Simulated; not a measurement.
# Simulated STM of Rh(110)-(2x1)-Pb surface alloy

What would an STM show on Rh(110)-(2x1)-Pb surface alloy at several biases?

Calculated with an electronic-structure code; plane-wave DFT, PBE, built-in PAW, in the first sound run; inputs show where later runs differ.

Most raw output is cut from this account.

## (1) Starting point

The cell holds 10 atoms: 9 Rh and 1 Pb. Cell: a = 3.800 Å, b = 5.374 Å, c = 22.738 Å, α = 90.0°, β = 90.0°, γ = 90.0°. Vacuum lies along c.

## (2) Relaxation

The structure is relaxed first, because levels and dipoles at a surface follow the positions of the outer atoms.

Contents of input.yaml:

```yaml
crystal:
  lattice:
    - [3.8, 0.0, 0.0]
    - [0.0, 5.374011537, 0.0]
    - [0.0, 0.0, 22.738011537]
  atoms:
    - { symbol: Rh, position: [0.0, 0.0, 0.3738233656] }
    - { symbol: Rh, position: [0.0, 0.5, 0.3738233656] }
    - { symbol: Rh, position: [0.5, 0.25, 0.4329095738] }
    - { symbol: Rh, position: [0.5, 0.75, 0.4329095738] }
    - { symbol: Rh, position: [0.0, 0.0, 0.4919957821] }
    - { symbol: Rh, position: [0.0, 0.5, 0.4919957821] }
    - { symbol: Rh, position: [0.5, 0.25, 0.5510819903] }
    - { symbol: Rh, position: [0.5, 0.75, 0.5510819903] }
    - { symbol: Rh, position: [0.0, 0.0, 0.6101681985] }
    - { symbol: Pb, position: [0.0, 0.5, 0.6261766344] }
kpoints:
  mp_grid: { grid: [7, 5, 1] }
hamiltonian:
  xc: pbe
scf:
  occupations: { method: fermi_dirac, width: 0.1 }
  convergence: { dr2_threshold: 1.0e-08 }
efield:
  axis: 3
  dipole_correction: true
  ramp_position: 0.97
  ramp_width: 0.06
relax:
  f_tol: 0.015
  max_steps: 90
  constraints: [{ sites: [0, 1, 2, 3] }]
output:
  write_potential: true
  write_density: true
  volumetric_format: npy
```

On the command line:

```bash
$ dft run input.yaml --threads 4 --pin off --max-ram 6144MiB --backend cpu --events-out ev --progress --plain --runs-dir out
```

Elapsed: 56 s, on 4 threads of Arm Neoverse V2, shared host; peak memory 1.4 GiB.

Relaxation path:

```tsv
step	energy less that of the first step (eV)	largest force component (eV/Å)
1	0.0000	0.5396
2	-0.0510	0.2141
3	-0.0591	0.0379
4	-0.0594	0.0064
```

Forces are held to the 4 operations that the run works with; a distortion that breaks them can't arise in this run.

The atoms that moved most (Å):

```tsv
atom	dx	dy	dz	length
Pb10	0.000	0.000	0.138	0.138
Rh8	0.000	0.017	0.033	0.037
Rh7	0.000	-0.017	0.033	0.037
Rh5	0.000	0.000	-0.031	0.031
Rh9	0.000	0.000	-0.022	0.022
Rh6	0.000	0.000	-0.006	0.006
```

This step gave:

| Quantity | Value |
| --- | --- |
| energy at zero smearing | -69527.7831 eV |
| work function, upper face | 4.112 eV |
| work function, lower face | 4.633 eV |
| dipole along the normal | 0.05884 e·Å |
| step between the vacuum levels | -0.5214 eV |

The relaxation took 4 steps and lowered the energy by 0.059 eV; the largest force on the free atoms ends at 0.0064 eV/Å.

The work function of the upper face is 4.11 eV.

## (3) Images and spectra

This step: plane-wave DFT, PBE, built-in PAW; Tersoff-Hamann images.

In the Tersoff-Hamann model the current follows the density of the states between the Fermi level and the bias, at the tip's place. That density is a faint tail, so the mesh is dense, empty bands are added and converged tightly, and narrow windows give the spectrum.

Contents of input.yaml:

```yaml
crystal:
  lattice:
    - [3.8, 0.0, 0.0]
    - [0.0, 5.374011537, 0.0]
    - [0.0, 0.0, 22.738011537]
  atoms:
    - { symbol: Rh, position: [0.0, 0.0, 0.3738233656] }
    - { symbol: Rh, position: [0.0, 0.5, 0.3738233656] }
    - { symbol: Rh, position: [0.5, 0.25, 0.4329095738] }
    - { symbol: Rh, position: [0.5, 0.75, 0.4329095738] }
    - { symbol: Rh, position: [0.0, 0.0, 0.490626598] }
    - { symbol: Rh, position: [0.0, 0.5, 0.491735608] }
    - { symbol: Rh, position: [0.5, 0.2469208248, 0.5525428137] }
    - { symbol: Rh, position: [0.5, 0.7530791752, 0.5525428137] }
    - { symbol: Rh, position: [0.0, 0.0, 0.60919691] }
    - { symbol: Pb, position: [0.0, 0.5, 0.6322253086] }
kpoints:
  mp_grid: { grid: [16, 12, 1] }
hamiltonian:
  xc: pbe
scf:
  occupations: { method: fermi_dirac, width: 0.05 }
  convergence: { dr2_threshold: 1.0e-09 }
  n_extra_bands: 22
efield:
  axis: 3
  dipole_correction: true
  ramp_position: 0.97
  ramp_width: 0.06
output:
  band_densities:
    - { e_range: [-0.3, 0] }
    - { e_range: [-1.0, 0] }
    - { e_range: [-2.0, 0] }
    - { e_range: [0, 0.3] }
    - { e_range: [0, 1.0] }
    - { e_range: [0, 2.0] }
    - { e_range: [-2.0, -1.8] }
    - { e_range: [-1.8, -1.6] }
    - { e_range: [-1.6, -1.4] }
    - { e_range: [-1.4, -1.2] }
    - { e_range: [-1.2, -1.0] }
    - { e_range: [-1.0, -0.8] }
    - { e_range: [-0.8, -0.6] }
    - { e_range: [-0.6, -0.4] }
    - { e_range: [-0.4, -0.2] }
    - { e_range: [-0.2, 0.0] }
    - { e_range: [0.0, 0.2] }
    - { e_range: [0.2, 0.4] }
    - { e_range: [0.4, 0.6] }
    - { e_range: [0.6, 0.8] }
    - { e_range: [0.8, 1.0] }
    - { e_range: [1.0, 1.2] }
    - { e_range: [1.2, 1.4] }
    - { e_range: [1.4, 1.6] }
    - { e_range: [1.6, 1.8] }
    - { e_range: [1.8, 2.0] }
  band_residual_tolerance: 0.0001
  dos: { projected: true, e_range: [-5, 4] }
  write_potential: true
  write_density: true
  volumetric_format: npy
```

Wall time 2.1 min (4 threads); peak memory 3.4 GiB; 8.4 min of CPU time.

Numbers from this step:

```yaml
energy_at_zero_smearing: -69527.7612 eV
work_function_upper_face: 4.111 eV
work_function_lower_face: 4.650 eV
dipole_along_the_normal: 0.06084 e·Å
decay_constant_at_minus_0p3_v: 1.088 Å⁻¹
decay_constant_at_minus_1_v: 1.145 Å⁻¹
decay_constant_at_minus_2_v: 1.183 Å⁻¹
decay_constant_at_plus_0p3_v: 1.095 Å⁻¹
decay_constant_at_plus_1_v: 1.075 Å⁻¹
decay_constant_at_plus_2_v: 0.8981 Å⁻¹
step_between_the_vacuum_levels: -0.5391 eV
```

Tip height over the top atom over a1 and a2. Constant current at the density 2.571e-04 e/Å^3, sample bias +1 V.

Values in Å, 12 rows by 16 columns, each cell a mean:
```
3.03 3.03 3.01 2.98 2.94 2.90 2.86 2.84 2.83 2.84 2.88 2.92 2.95 2.99 3.02 3.03
3.04 3.03 3.01 2.98 2.94 2.90 2.86 2.83 2.82 2.84 2.87 2.91 2.95 2.99 3.02 3.03
3.07 3.06 3.04 3.00 2.96 2.91 2.87 2.83 2.83 2.84 2.88 2.93 2.98 3.02 3.05 3.06
3.11 3.10 3.08 3.04 3.00 2.95 2.89 2.86 2.85 2.87 2.91 2.96 3.02 3.06 3.09 3.11
3.17 3.16 3.14 3.10 3.05 2.99 2.94 2.90 2.89 2.91 2.96 3.01 3.07 3.12 3.15 3.17
3.20 3.18 3.16 3.12 3.07 3.01 2.95 2.91 2.90 2.93 2.98 3.03 3.09 3.14 3.17 3.19
3.18 3.17 3.15 3.10 3.05 3.00 2.94 2.90 2.89 2.92 2.97 3.02 3.08 3.12 3.16 3.18
3.14 3.13 3.11 3.07 3.02 2.97 2.91 2.88 2.87 2.89 2.93 2.99 3.04 3.08 3.12 3.14
3.08 3.07 3.05 3.01 2.97 2.92 2.87 2.84 2.83 2.85 2.89 2.94 2.98 3.03 3.06 3.07
3.04 3.04 3.02 2.98 2.94 2.90 2.86 2.83 2.82 2.84 2.87 2.92 2.96 3.00 3.02 3.04
3.03 3.03 3.01 2.98 2.94 2.90 2.86 2.83 2.83 2.84 2.88 2.91 2.95 2.99 3.01 3.03
3.04 3.03 3.01 2.98 2.94 2.90 2.87 2.84 2.83 2.85 2.88 2.92 2.96 2.99 3.02 3.03
```
Columns: a1 from 0 to 0.963; rows upwards: a2 from 0 to 0.944.

Tip height over the top atom over a1 and a2. Constant current at the density 1.980e-04 e/Å^3, sample bias -1 V.

Ten even steps from '0' (2.78 Å) to '9' (3.24 Å):
```
554444322110000001122344445
555444322110000001122344455
555544332110000001123344555
665554432210000001223445556
776665443211000011234456667
887776554321100112345567778
998887665432111123456678889
999988765433222233456788999
999988765543222234556788999
999988765433222233456788999
998887665432111123456678889
887776554321100112345567778
776665443211000011234456667
665554432210000001223445556
555544332110000001123344555
555444322110000001122344455
554444322110000001122344445
554444332110000001123344445
```
Columns: a1 from 0 to 0.963; rows upwards: a2 from 0 to 0.944.

Tip height over the top atom over a1 and a2. Constant current at the density 3.681e-04 e/Å^3, sample bias -2 V.

Ten even steps from '_' (2.70 Å) to '@' (3.27 Å):
```
==========----::::....____________....::::----========
++++======----::::....____________....::::----======++
++++++++======--::::..____________..::::--======++++++
********++++====--::::..________..::::--====++++******
########****++++==--::::........::::--==++++****######
%%%%%%%%####**++++==--::::::::::::--==++++**####%%%%%%
@@@@@@%%%%####**++++==----::::----==++++**####%%%%@@@@
@@@@@@@@%%%%####**++====--------====++**####%%%%@@@@@@
@@@@@@@@@@%%%%##**++====--------====++**##%%%%@@@@@@@@
@@@@@@@@%%%%####**++====--------====++**####%%%%@@@@@@
@@@@@@%%%%####**++++==----::::----==++++**####%%%%@@@@
%%%%%%%%####**++++==--::::::::::::--==++++**####%%%%%%
########****++++==--::::........::::--==++++****######
********++++====--::::..________..::::--====++++******
++++++++======--::::..____________..::::--======++++++
++++======----::::....____________....::::----======++
==========----::::....____________....::::----========
==========----::::..________________..::::----========
```
Columns: a1 from 0 to 0.963; rows upwards: a2 from 0 to 0.944.

Tip height over the top atom over a1 and a2. Constant current at the density 1.074e-05 e/Å^3, sample bias -2 V.

Ten even steps from '0' (4.36 Å) to '9' (4.64 Å):
```
444333221100000000112233344
444433322110000001122333444
555544332211111111223344555
666655443322111122334455666
777766554333222233345566777
888877665443333334456677888
999887766544433444566778899
999988776654444445667788999
999998876655444455667889999
999988776654444445667788999
999887766544433444566778899
888877665443333334456677888
777766554333222233345566777
666655443322111122334455666
555544332211111111223344555
444433322110000001122333444
444333221100000000112233344
433332221100000000112223333
```
Columns: a1 from 0 to 0.963; rows upwards: a2 from 0 to 0.944.

Density over a1 and a2. Constant height 4.5 Å over the top atom, sample bias -0.3 V.

Values in units of 1e-6 e/Å³, 12 rows by 16 columns, each cell a mean:
```
2.4 2.4 2.3 2.3 2.2 2.2 2.2 2.1 2.1 2.1 2.2 2.2 2.3 2.3 2.3 2.4
2.6 2.6 2.6 2.5 2.5 2.4 2.3 2.3 2.3 2.3 2.4 2.4 2.5 2.5 2.6 2.6
3.2 3.1 3.1 3.0 2.9 2.8 2.7 2.7 2.7 2.7 2.8 2.8 2.9 3.0 3.1 3.2
3.7 3.7 3.6 3.5 3.3 3.2 3.1 3.0 3.0 3.0 3.1 3.2 3.4 3.5 3.6 3.7
4.3 4.2 4.1 3.9 3.8 3.6 3.5 3.4 3.4 3.4 3.5 3.7 3.8 4.0 4.1 4.2
4.5 4.4 4.3 4.1 4.0 3.8 3.6 3.6 3.5 3.6 3.7 3.9 4.0 4.2 4.4 4.5
4.3 4.3 4.2 4.0 3.8 3.7 3.5 3.5 3.4 3.5 3.6 3.7 3.9 4.1 4.2 4.3
3.9 3.9 3.8 3.7 3.5 3.4 3.3 3.2 3.2 3.2 3.3 3.4 3.6 3.7 3.8 3.9
3.3 3.3 3.2 3.1 3.0 2.9 2.8 2.8 2.8 2.8 2.8 2.9 3.0 3.2 3.2 3.3
2.8 2.8 2.8 2.7 2.6 2.5 2.5 2.4 2.4 2.5 2.5 2.6 2.6 2.7 2.8 2.8
2.4 2.4 2.4 2.3 2.3 2.2 2.2 2.2 2.2 2.2 2.2 2.3 2.3 2.4 2.4 2.4
2.3 2.3 2.3 2.2 2.2 2.1 2.1 2.1 2.1 2.1 2.1 2.2 2.2 2.2 2.3 2.3
```
Columns: a1 from 0 to 0.963; rows upwards: a2 from 0 to 0.944.

Local density of states 4 A over the top atom against energy, zero at the Fermi level; values in e/(Å³ eV):

```tsv
energy (eV)	mean over the cell	over Pb (atom 10)	over Rh (atom 9)
-1.90	8.1e-6	1.7e-5	4.8e-6
-1.70	2.0e-5	3.3e-5	1.7e-5
-1.50	2.2e-5	3.5e-5	2.0e-5
-1.30	1.2e-5	2.3e-5	1.0e-5
-1.10	1.1e-5	1.8e-5	1.1e-5
-0.90	2.1e-5	2.2e-5	3.0e-5
-0.70	1.6e-5	2.0e-5	1.8e-5
-0.50	1.3e-5	1.8e-5	1.4e-5
-0.30	2.0e-5	3.1e-5	1.6e-5
-0.10	3.4e-5	5.7e-5	2.3e-5
0.10	4.0e-5	7.3e-5	2.6e-5
0.30	2.0e-5	2.0e-5	2.8e-5
0.50	2.7e-5	4.2e-5	2.4e-5
0.70	2.3e-5	2.9e-5	2.5e-5
0.90	4.3e-5	3.3e-5	5.9e-5
1.10	4.7e-5	6.5e-5	4.7e-5
1.30	1.9e-4	3.2e-4	1.2e-4
1.50	1.2e-4	1.9e-4	8.2e-5
1.70	2.8e-4	4.3e-4	1.8e-4
1.90	2.0e-4	2.9e-4	1.5e-4
```

States from 0 to 2 eV. Planar mean of the window's density against height over the top atom:

```tsv
height over the top atom (Å)	planar mean of the window's density (e/Å³)
1.50	0.0143
1.75	0.00976
2.00	0.00651
2.25	0.00428
2.50	0.00279
2.75	0.00182
3.00	0.00117
3.25	7.6e-4
3.50	4.9e-4
3.75	3.1e-4
4.00	2.0e-4
4.25	1.3e-4
4.50	8.0e-5
4.75	5.1e-5
5.00	3.2e-5
5.25	2.1e-5
5.50	1.3e-5
5.75	8.3e-6
6.00	5.3e-6
6.25	3.4e-6
6.50	2.1e-6
6.75	1.3e-6
```

Projected DOS per atom over height of the atomic layer and energy from the Fermi level. Layers: Rh2 Rh2 Rh2 Rh2 Rh Pb from below.

Ten even steps from '0' (0.14 states/eV) to '9' (2.65 states/eV), each cell a mean:
```
000001
000001
000002
000001
000002
000003
000012
122221
666330
966671
864760
754580
734470
935492
654572
977782
555651
664791
563550
243420
367520
158510
```
Columns: height of the atomic layer (Å) from 8.5 to 14.4 (not evenly spaced); rows upwards: energy from the Fermi level (eV) from -4.97 to 3.92.

Band density in the cb plane at fractional x = 0.000, with atoms of Rh and Pb within 0.2 Å of it.

Ten steps, logarithmic in the rise over the least value, from '0' (0.00 Å⁻³) to '9' (0.45 Å⁻³), each cell a mean:
```
00135788862268886325788753100000000000000000
00124666641146664213577532100000000000000000
00122333320023332101344321000000000000000000
00112222210012221000111111100000000000000000
00123455431134543211000111110000000000000000
01235778752257776421101212210000000000000000
01246899973279898531101121211000000000000000
01246889962268887431101212210000000000000000
01234667641145664311001112110000000000000000
00122333310023332100011111100000000000000000
00112222210012221000222211000000000000000000
00123455431134553112455431000000000000000000
00135777752257776324677642100000000000000000
01235799962268986325899753100000000000000000
```
Columns run along c (16.0 Å, from fractional 0.27 to 0.97 of the cell), rows up along b (5.4 Å). Atoms in or near the plane, at fractional coordinates: Rh at (0.37, 0.00), Rh at (0.37, 0.50), Rh at (0.49, 0.00), Rh at (0.49, 0.50), Rh at (0.61, 0.00), Pb at (0.63, 0.50).

Band density in the cb plane at fractional x = 0.000, with atoms of Rh and Pb within 0.2 Å of it.

Ten steps, logarithmic in the rise over the least value, from '0' (0.0 Å⁻³) to '9' (1.3 Å⁻³), each cell a mean:
```
00135888862268886325899863210000000000000000
00124677641146664213688642100000000000000000
00123344320023332101354321100000000000000000
00112333210012221000122111100000000000000000
00123555531134554210001111110000000000000000
00135788852257776321001211210000000000000000
00135799962268887421001221210000000000000000
00135789862268886421001211210000000000000000
00124677641146665311001212110000000000000000
00123344320023332100111111100000000000000000
00112333210012221001233221100000000000000000
00123555531134543112566532100000000000000000
00135788852257775224788753100000000000000000
00135899963258886336899864210000000000000000
```
Columns run along c (16.0 Å, from fractional 0.27 to 0.97 of the cell), rows up along b (5.4 Å). Atoms in or near the plane, at fractional coordinates: Rh at (0.37, 0.00), Rh at (0.37, 0.50), Rh at (0.49, 0.00), Rh at (0.49, 0.50), Rh at (0.61, 0.00), Pb at (0.63, 0.50).

Band density in the cb plane at fractional x = 0.000, with atoms of Rh and Pb within 0.2 Å of it.

Values in Å⁻³, 8 rows by 16 columns, each cell a mean:
```
0.0 0.2 1.3 0.4 0.4 0.9 0.1 1.0 0.9 0.1 0.0 0.0 0.0 0.0 0.0 0.0
0.0 0.1 0.2 0.1 0.1 0.1 0.0 0.1 0.2 0.0 0.0 0.0 0.0 0.0 0.0 0.0
0.0 0.1 0.4 0.1 0.1 0.3 0.1 0.0 0.0 0.0 0.0 0.0 0.0 0.0 0.0 0.0
0.0 0.3 1.7 0.5 0.5 1.2 0.2 0.0 0.1 0.1 0.0 0.0 0.0 0.0 0.0 0.0
0.0 0.2 1.3 0.4 0.4 0.9 0.1 0.0 0.1 0.1 0.0 0.0 0.0 0.0 0.0 0.0
0.0 0.1 0.2 0.1 0.1 0.1 0.0 0.0 0.1 0.0 0.0 0.0 0.0 0.0 0.0 0.0
0.0 0.1 0.4 0.1 0.1 0.3 0.0 0.3 0.3 0.0 0.0 0.0 0.0 0.0 0.0 0.0
0.0 0.2 1.7 0.5 0.4 1.1 0.1 1.3 1.2 0.1 0.0 0.0 0.0 0.0 0.0 0.0
```
Columns run along c (16.0 Å, from fractional 0.27 to 0.97 of the cell), rows up along b (5.4 Å). Atoms in or near the plane, at fractional coordinates: Rh at (0.37, 0.00), Rh at (0.37, 0.50), Rh at (0.49, 0.00), Rh at (0.49, 0.50), Rh at (0.61, 0.00), Pb at (0.63, 0.50).

By hand: a state at energy E under a flat barrier decays with κ = 0.512 √(barrier in eV) Å⁻¹. For the window at +0.3 V the mean barrier is 4.11 − (+0.15) = 3.96 eV, so κ = 1.02 Å⁻¹ for states at the zone centre; the fit gives 1.09 Å⁻¹. It is larger, as for states with momentum along the surface, which decay faster.

Over the biases and setpoints the corrugation runs from 0.13 to 0.77 Å.

## (4) Another functional: hamiltonian.xc = "lda"

This step: plane-wave DFT, LDA, built-in PAW; Tersoff-Hamann images, but for the change named below.

The geometry is kept and the functional is LDA; other changes against the main runs: but for the change named below files.

input.yaml, the sections that differ from step 3:

```yaml
hamiltonian:
  xc: lda
output:
  band_densities: [{ e_range: [-1.0, 0] }, { e_range: [0, 1.0] }]
  write_potential: true
  write_density: true
  volumetric_format: npy
# crystal, kpoints, scf, efield: as in step 3
```

Wall time 2 min (4 threads); peak memory 3.4 GiB.

This step gave:

* energy at zero smearing: -68103.7843 eV
* work function, upper face: 4.445 eV
* work function, lower face: 5.036 eV
* dipole along the normal: 0.06676 e·Å
* decay constant at -1 V: 1.196 Å⁻¹
* decay constant at +1 V: 1.129 Å⁻¹
* step between the vacuum levels: -0.5916 eV

Tip height over the top atom over a1 and a2. Constant current at the density 1.807e-04 e/Å^3, sample bias -1 V.

Ten even steps from '0' (2.81 Å) to '9' (3.22 Å):
```
555444332110000001123344455
555444322110000001122344455
555544332110000001123344555
665554432110000001123445556
766665443211000011234456666
887776544321100112344567778
998887654432111123445678889
999988765432211223456788999
999988765433222233456788999
999988765432211223456788999
998887654432111123445678889
887776544321100112344567778
766665443211000011234456666
665554432110000001123445556
555544332110000001123344555
555444322110000001122344455
555444332110000001123344455
555444332110000001123344455
```
Columns: a1 from 0 to 0.963; rows upwards: a2 from 0 to 0.944.

Tip height over the top atom over a1 and a2. Constant current at the density 2.332e-04 e/Å^3, sample bias +1 V.

Ten even steps from '_' (2.84 Å) to '@' (3.18 Å):
```
****++++++====--::::....________....::::--====++++++**
++++++++++====--::::..____________..::::--====++++++++
++++++++++==----::....____________....::----==++++++++
******++++====--::....____________....::--====++++****
##******++++==----::..____________..::----==++++******
%%######****++==--::::..________..::::--==++****######
@@%%%%%%####**++==--::::........::::--==++**####%%%%%%
@@@@@@@@%%####**++==--::........::--==++**####%%@@@@@@
@@@@@@@@%%%%##**++==--::::....::::--==++**##%%%%@@@@@@
@@@@@@@@%%####**++==--::........::--==++**####%%@@@@@@
@@%%%%%%####**++==--::::........::::--==++**####%%%%%%
%%######****++==--::::..________..::::--==++****######
##******++++==----::..____________..::----==++++******
******++++====--::....____________....::--====++++****
++++++++++==----::....____________....::----==++++++++
++++++++++====--::::..____________..::::--====++++++++
****++++++====--::::....________....::::--====++++++**
****++++++====--::::....________....::::--====++++++**
```
Columns: a1 from 0 to 0.963; rows upwards: a2 from 0 to 0.944.

The work function comes to 4.44 eV, +0.33 eV from the first level.

[end of part 1 of 2]

[Logs are printed without paths, hosts, clocks, repeated set-up lines and the standing remarks that a program may print on its own settings, such as how far it seeks lower states.]

[Hosts, paths, dates, database ids (printed as entryN), source tags and the programs' standing remarks are cut or masked in the printed files.]
